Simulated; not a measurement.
# MgI2/MgI2 (1T multilayer): band gap by G0W0 on PBEsol

Wanted: the gap of MgI2/MgI2 (1T multilayer) with a many-body correction, and the time that it takes.

Method: PBEsol, then G0W0 on it, plane waves, PAW.

This is a report of a sequence of runs, with most program output left out.

### Step 1. Starting point

The cell holds 6 atoms: 2 Mg and 4 I. Cell: a = 4.210 Å, b = 4.210 Å, c = 47.000 Å, α = 90.0°, β = 90.0°, γ = 120.0°. It derives from I2Mg1. Regions: layer 1 (MgI2), 3 atoms (1 Mg and 2 I); layer 2 (MgI2), 3 atoms (1 Mg and 2 I). Vacuum lies along c.

The start is a generated structure, not a measured one. At the settings of the band run the largest force is still 0.07 eV/Å. Spin-orbit coupling is left out unless a step names it. The default PAW set here is soft_2. Its files were made with PBE. The Coulomb interaction is cut off across the vacuum.

### Step 2. Relaxation

The structure is relaxed first.

This step: DFT, PBEsol-D3(BJ), plane waves, PAW.

input.yaml reads:

```yaml
crystal:
  lattice:
    - [4.21, 0.0, 0.0]
    - [-2.105, 3.6459669499, 0.0]
    - [0.0, 0.0, 47.0]
  atoms:
    - { symbol: Mg, position: [0.0, 0.0, 0.4304255319] }
    - { symbol: I, position: [0.3333333333, 0.6666666667, 0.4659574468] }
    - { symbol: I, position: [0.6666666667, 0.3333333333, 0.3948936171] }
    - { symbol: Mg, position: [0.0, 0.0, 0.5695744681] }
    - { symbol: I, position: [0.3333333333, 0.6666666667, 0.6051063829] }
    - { symbol: I, position: [0.6666666667, 0.3333333333, 0.5340425532] }
  periodic: [true, true, false]
kpoints:
  mp_grid: { grid: [6, 6, 1] }
hamiltonian:
  xc: pbesol
  dispersion: d3bj
scf:
  occupations: { method: fermi_dirac, width: 0.02 }
relax:
  f_tol: 0.01
  max_steps: 100
  cell: {}
```

Started as:

```
$ dft run input.yaml --threads 8 --pin off --max-ram 17510MiB --backend cpu --events-out ev --progress --plain --runs-dir out
```

Wall time 12 s (8 threads of Arm Neoverse V1, shared host); peak memory 1.5 GiB; 89 s of CPU time.

Step by step:

```
step  energy less that of the first step (eV)  largest force component (eV/Å)  volume (Å³)
   1                                   0.0000                          0.2294       721.43
   2                                  -0.0852                          0.0720       695.34
   3                                  -0.0794                          0.2159       661.76
   4                                  -0.1059                          0.0384       675.17
   5                                  -0.1065                          0.0054       673.15
  6*                                  -0.1049                          0.0055       673.15
```

Relaxation steps marked * repeat the geometry before them on a plane-wave basis chosen anew for their cell, so energy and pressure can jump there. Relaxation step 3 was tried and not accepted.

Forces are held to the 12 operations that the run works with; a distortion that breaks them can't arise in this run.

```
cell as run  before  after  change
      a (Å)   4.210  4.067  -3.4 %
      b (Å)   4.210  4.067  -3.4 %
```

The atoms that moved most (Å, along periodic axes as changes of fractional coordinates times the final cell, across vacuum about the mean position):

```
atom     dx     dy      dz  length
  I3  0.000  0.000  -0.040   0.040
  I5  0.000  0.000   0.040   0.040
 Mg1  0.000  0.000  -0.032   0.032
 Mg4  0.000  0.000   0.032   0.032
  I6  0.000  0.000   0.027   0.027
  I2  0.000  0.000  -0.027   0.027
```

The relaxed structure:

```xyz
6
Lattice="4.0667 0.0000 0.0000 -2.0333 3.5219 0.0000 0.0000 0.0000 47.0000" Properties=species:S:1:pos:R:3
Mg    0.0000    0.0000   20.1984
I     0.0000    2.3479   21.8728
I     2.0333    1.1740   18.5205
Mg    0.0000    0.0000   26.8016
I     0.0000    2.3479   28.4795
I     2.0333    1.1740   25.1272
```

### Step 3. Bands along the symmetry lines

Levels along a band path and on the mesh show where this functional puts the band edges.

This step: DFT, PBEsol, plane waves, PAW.

The cell differs from the one that the last finished run ended in (c 47.000 → 43.100 Å).

input.yaml reads:

```yaml
crystal:
  lattice:
    - [4.0666847973, 0.0, 0.0]
    - [-2.0333423986, 3.5218523436, 0.0]
    - [0.0, 0.0, 43.1]
  atoms:
    - { symbol: Mg, position: [0.0, 0.0, 0.4233971977] }
    - { symbol: I, position: [0.3333333333, 0.6666666667, 0.4622465358] }
    - { symbol: I, position: [0.6666666667, 0.3333333333, 0.384465235] }
    - { symbol: Mg, position: [0.0, 0.0, 0.5766028023] }
    - { symbol: I, position: [0.3333333333, 0.6666666667, 0.615534765] }
    - { symbol: I, position: [0.6666666667, 0.3333333333, 0.5377534642] }
  periodic: [true, true, false]
kpoints:
  mp_grid: { grid: [6, 6, 1] }
  band_path:
    path:
      - [0, 0, 0]
      - [0.5, 0, 0]
      - [0.3333333333333, 0.3333333333333, 0]
      - [0, 0, 0]
    npoints: 10
hamiltonian:
  xc: pbesol
scf:
  occupations: { method: fermi_dirac, width: 0.02 }
  n_extra_bands: 6
output:
  eigenvalues: true
  forces: true
  stress: true
  write_density: true
  write_potential: true
  elf: true
  volumetric_format: npy
```

Run time: 6 s. Hardware: 8 threads; peak memory 1.7 GiB; 45 s of CPU time.

Numbers from this step:

```
filled bands                    : 44
gap                             : 3.530 eV
valence top at                  : Γ
conduction bottom at            : M
least direct gap                : 3.978 eV
cell height                     : 43.1 Å
thickness between outer atoms   : 9.959 Å
ionisation potential (top face) : 6.246 eV
electron affinity (top face)    : 2.716 eV
```

Over mesh and path the gap is 3.530 eV, from k = Γ to k = (0.500, 0.000, 0.000). The least direct gap found is 3.978 eV, at k = Γ.

The electronic bands at the labelled points (eV, zero at the top of the highest nominally filled band):

```
  point  band 41  band 42  band 43  band 44  band 45  band 46  band 47  band 48
      Γ    -0.07    -0.07     0.00     0.00     3.98     4.53     4.80     4.86
halfway    -0.84    -0.38    -0.37    -0.21     4.36     4.64     5.36     5.54
      M    -0.95    -0.86    -0.67    -0.48     3.53     3.60     4.93     5.14
halfway    -1.13    -1.07    -0.78    -0.68     4.05     4.21     5.70     5.93
      K    -1.23    -1.23    -0.73    -0.73     4.00     4.66     5.88     5.88
halfway    -0.88    -0.71    -0.62    -0.35     4.79     4.86     5.87     5.87
      Γ    -0.07    -0.07     0.00     0.00     3.98     4.53     4.80     4.86
```

Valence density in the ca plane at fractional y = 0.000, with atoms of Mg within 0.2 Å of it. It is the smooth field of the valence electrons, not physical close to the nuclei.

Values in e/Å³, 6 rows by 16 columns, each cell a mean:
```
 0  0  0  0  0  0  0  0  3  3  0  0  0  0  0  6
 0  0  0  0  0  0  0  0  0  0  0  0  0  0  0  0
 0  0  0  0  0  0  0  0  0  0  0  0  0  0  0  0
 0  0  0  0  0  0  0  0  0  0  0  0  0  0  0  0
 0  0  0  0  0  0  0  0  0  0  0  0  0  0  0  0
 0  0  0  0  0  0  0  0  6  6  0  0  0  0  0 11
```
Columns run along c (16.0 Å, from fractional 0.22 to 0.59 of the cell), rows up along a (4.1 Å). Atoms in or near the plane, at fractional coordinates: Mg at (0.42, 0.00), Mg at (0.58, 0.00).

Electrostatic potential energy in the ca plane at fractional y = 0.000, with atoms of Mg within 0.2 Å of it. With pseudopotentials it is smooth inside the atoms' cores, unlike the true potential.

Ten even steps from '0' (-41 eV) to '9' (0 eV), each cell a mean:
```
99999999999999999999985000378999999999986100
99999999999999999999987423689999999999987522
99999999999999999999988777889999999999998777
99999999999999999998888888888889999998888888
99999999999999999988789999988789999988788999
99999999999999999987789999987788999987788999
99999999999999999988889999988889999998888999
99999999999999999999888888888999999999888888
99999999999999999999988656789999999999988655
99999999999999999999986200478999999999987300
99999999999999999999985000278999999999986000
```
Columns run along c (16.0 Å, from fractional 0.22 to 0.59 of the cell; values clipped at the 3rd and 97th percentile), rows up along a (4.1 Å). Atoms in or near the plane, at fractional coordinates: Mg at (0.42, 0.00), Mg at (0.58, 0.00).

### Step 4. G0W0 on the 3×3×1 mesh

G0W0 replaces the xc potential by a self-energy built once from the orbitals of the start. Levels are corrected in the window of bands that the input names, at points of the mesh.

This step: G0W0 on PBEsol, plane waves, PAW.

input.yaml, the sections that differ from step 3:

```yaml
kpoints:
  mp_grid: { grid: [3, 3, 1] }
scf:
  occupations: { method: fixed }
  convergence: { dr2_threshold: 1.0e-10 }
gw:
  n_empty_bands: 734
  ecut_chi: 65.0
  qp_bands: [v2, c2]
  qp_kpoints: band_edges
  screening: { model: contour_deformation }
# crystal, hamiltonian: as in step 3
# output: removed
```

It took 98 s on 8 threads; peak memory 5.8 GiB; 12 min of CPU time.

Numbers from this step:

```yaml
bands_summed: 778
plane_waves_in_the_screening_matrix: 759
q_points_in_the_mesh: 9
g0w0_gap_over_the_corrected_points: 5.571 eV
k_of_the_valence_top: 0, 0, 0
k_of_the_conduction_bottom: 0, 0.3333, 0
starting_gap_on_the_mesh: 3.885 eV
z_at_the_valence_top: 0.7881
z_at_the_conduction_bottom: 0.8058
least_direct_g0w0_gap_over_the_corrected_points: 5.670 eV
```

Over all 3 irreducible mesh points the G0W0 gap is 5.571 eV, from k = Γ to k = (0.000, 0.333, 0.000). The PBEsol gap of this run on the mesh is 3.885 eV. The two states that bound the G0W0 gap lie that far apart at the start, so the correction of the gap is 5.571 − 3.885 = +1.686 eV. The start of this run differs from the step before in mesh (6×6×1 and 3×3×1).

Labels follow the order of the start: v1 is the top filled band, c1 the lowest empty one; levels that stay degenerate share a row, the window can cut a multiplet, doubted levels are not marked in this list, bands outside the window were not corrected, and the list may be a part of the corrected levels. The levels before and after the correction (eV, zero at the valence-band top of each column):

```
           conduction bottom  valence top
Kohn-Sham               3.88         0.00
     G0W0               5.57         0.00
```

```
                    level  occupation  energy (eV)
Kohn-Sham         Γ v2-v1           2        0.000
Kohn-Sham            Γ c1           0        3.962
Kohn-Sham            Γ c2           0        4.512
Kohn-Sham  (0 0.333 0) v2           2       -0.524
Kohn-Sham  (0 0.333 0) v1           2       -0.350
Kohn-Sham  (0 0.333 0) c1           0        3.885
Kohn-Sham  (0 0.333 0) c2           0        4.119
     G0W0         Γ v2-v1           2        0.000
     G0W0            Γ c1           0        5.670
     G0W0            Γ c2           0        6.302
     G0W0  (0 0.333 0) v2           2       -0.591
     G0W0  (0 0.333 0) v1           2       -0.366
     G0W0  (0 0.333 0) c1           0        5.571
     G0W0  (0 0.333 0) c2           0        5.826
```

The parts of the quasiparticle energy for the two states that bound the G0W0 gap, in eV on the run's own scale (QP = start + Σx + Σc − Vxc, with Σc at the quasiparticle energy):

```
             edge                      k  band   start       Σx      Σc      Vxc      Z      QP
      valence top                      Γ    43  −6.207  −18.039   1.856  −15.280  0.788  −7.110
conduction bottom  (0.000, 0.333, 0.000)    45  −2.322   −6.508  −3.533  −10.824  0.806  −1.539
```

### Step 5. Spin-orbit coupling

This run has two-component orbitals with spin-orbit coupling.

This step: DFT, PBEsol with spin-orbit coupling, plane waves, PAW.

input.yaml, the sections that differ from step 4:

```yaml
kpoints:
  mp_grid: { grid: [6, 6, 1] }
  band_path:
    path: [[0.0, 0.0, 0.0], [0.5, 0.0, 0.0], [0.3333333333, 0.3333333333, 0.0]]
    npoints: 1
scf:
  occupations: { method: fixed }
  n_extra_bands: 12
magnetization:
  noncollinear: true
  spin_orbit: true
output:
  eigenvalues: true
  forces: true
  stress: true
  write_density: true
  write_potential: true
  elf: true
  volumetric_format: npy
# crystal, hamiltonian: as in step 4
# gw: removed
```

Elapsed: 35 s, on 8 threads; peak memory 4.5 GiB; 4.5 min of CPU time.

Numbers from this step:

```
gap                             : 3.165 eV
valence top at                  : Γ
conduction bottom at            : M
least direct gap                : 3.616 eV
cell height                     : 43.1 Å
thickness between outer atoms   : 9.959 Å
ionisation potential (top face) : 5.871 eV
electron affinity (top face)    : 2.706 eV
```

Over mesh and listed points the gap is 3.165 eV, from k = Γ to k = (0.500, 0.000, 0.000). The least direct gap found is 3.616 eV, at k = Γ. PBEsol+SOC against PBEsol: 3.165 − 3.530 = −0.365 eV, with the same mesh, set of files (read in its fully relativistic form for the spin-orbit run) and cutoff, and both edges at the same k points. The spin-orbit run sees mesh and listed points alone, so its gap is an upper bound: the coupling can move an edge off these points, and the change over the zone, its sign included where it is small, is not known.

### Step 6. The runs together

Each gap is the least one over the points named; times are wall times on shared hosts, not benchmarks. A G0W0 time includes the run's own self-consistent start. Runs with listed points see these and the mesh alone, so an edge that moves elsewhere is missed. Rows marked * are further runs, not shown as steps, whose inputs differ from the G0W0 step on the same start in the columns given; solver thresholds can differ too.

```
       level   mesh       files, cutoff  bands summed, screening                         points  gap (eV)  valence top      conduction bottom  least direct gap (eV)  time
      PBEsol  6×6×1  soft_2 PAW, 420 eV                        -                  mesh and path     3.530            Γ  (0.500, 0.000, 0.000)                  3.978   6 s
  PBEsol+SOC  6×6×1  soft_2 PAW, 420 eV                        -         mesh and listed points     3.165            Γ  (0.500, 0.000, 0.000)                  3.616  35 s
G0W0@PBEsol*  3×3×1  soft_2 PAW, 420 eV               346, 36 eV  all 3 irreducible mesh points     5.439            Γ  (0.000, 0.333, 0.000)                  5.479  23 s
 G0W0@PBEsol  3×3×1  soft_2 PAW, 420 eV               778, 65 eV  all 3 irreducible mesh points     5.571            Γ  (0.000, 0.333, 0.000)                  5.670  98 s
```

### Step 7. What came out

| Property | Result |
| --- | --- |
| PBEsol gap over mesh and path | 3.530 eV, from k = Γ to k = (0.500, 0.000, 0.000) |
| G0W0@PBEsol gap over all 3 irreducible mesh points | 5.571 eV, from k = Γ to k = (0.000, 0.333, 0.000) |
| PBEsol+SOC gap over mesh and listed points | 3.165 eV |
| GW settings | 3×3×1 mesh, 734 empty bands, screening to 65 eV |
| known limits | finite bands, screening cutoff and k mesh; no spin-orbit coupling in G0W0; screening cutoff under 40 eV in some runs |

In words: Over all 3 irreducible mesh points the G0W0 gap is 5.571 eV, from k = Γ to k = (0.000, 0.333, 0.000). The PBEsol gap of this run on the mesh is 3.885 eV. The two states that bound the G0W0 gap lie that far apart at the start, so the correction of the gap is 5.571 − 3.885 = +1.686 eV. The valence state moves by −7.110 − (−6.207) = −0.903 eV and the conduction state by −1.539 − (−2.322) = +0.783 eV, on the run's own scale; with 346 bands the edge states move by −0.570 and +0.984 eV, so the split between the edges depends on the bands and cutoff. Over mesh and path, PBEsol puts the conduction bottom at k = (0.500, 0.000, 0.000), where no G0W0 correction was computed. The G0W0 gap over the whole zone is therefore not known from this run; at its settings it can only be equal to or under the 5.571 eV found, and no correction is carried over from another point. For the start itself the gap is 3.530 eV over mesh and path and 3.885 eV on the mesh of the G0W0 run, in runs that differ in mesh (6×6×1 and 3×3×1). From 346 bands and 36 eV to 778 bands and 65 eV the gap moves by 5.571 − 5.439 = +0.132 eV; bands and screening cutoff rise together, so their parts are not told apart. Two runs can't test a law of convergence, so the limit is not known. PBEsol+SOC against PBEsol: 3.165 − 3.530 = −0.365 eV, with the same mesh, set of files (read in its fully relativistic form for the spin-orbit run) and cutoff, and both edges at the same k points. The spin-orbit run sees mesh and listed points alone, so its gap is an upper bound: the coupling can move an edge off these points, and the change over the zone, its sign included where it is small, is not known. What spin-orbit coupling does to the G0W0 levels was not computed, so no sum with the G0W0 gap is formed. The G0W0 runs are scalar-relativistic. No pair of G0W0 runs that differ in the mesh alone is shown (3×3×1 is a supercell whose nearest images lie 12 Å apart), so the error from the mesh is not known here. G0W0 is shown with one set of atomic data (soft_2 PAW), so the error from the files is not known here. A screening cutoff under 40 eV is crude: G0W0@PBEsol with 346 bands at 36 eV.

[Paths, hosts, dates, memory and timing lines, banners, echoed tables and standing remarks are left out of the program output.]

[Logs are printed without paths, hosts, clocks, repeated set-up lines and the standing remarks that a program may print on its own settings, such as how far it seeks lower states.]

[Runs of the session that timed out or met a known fault of the program may be left out.]

[Cells called generated may have been cut or substituted from an entry of the Crystallography Open Database or the Materials Project.]

[Hosts, paths, dates, database ids (printed as entryN), source tags and the programs' standing remarks are cut or masked in the printed files.]
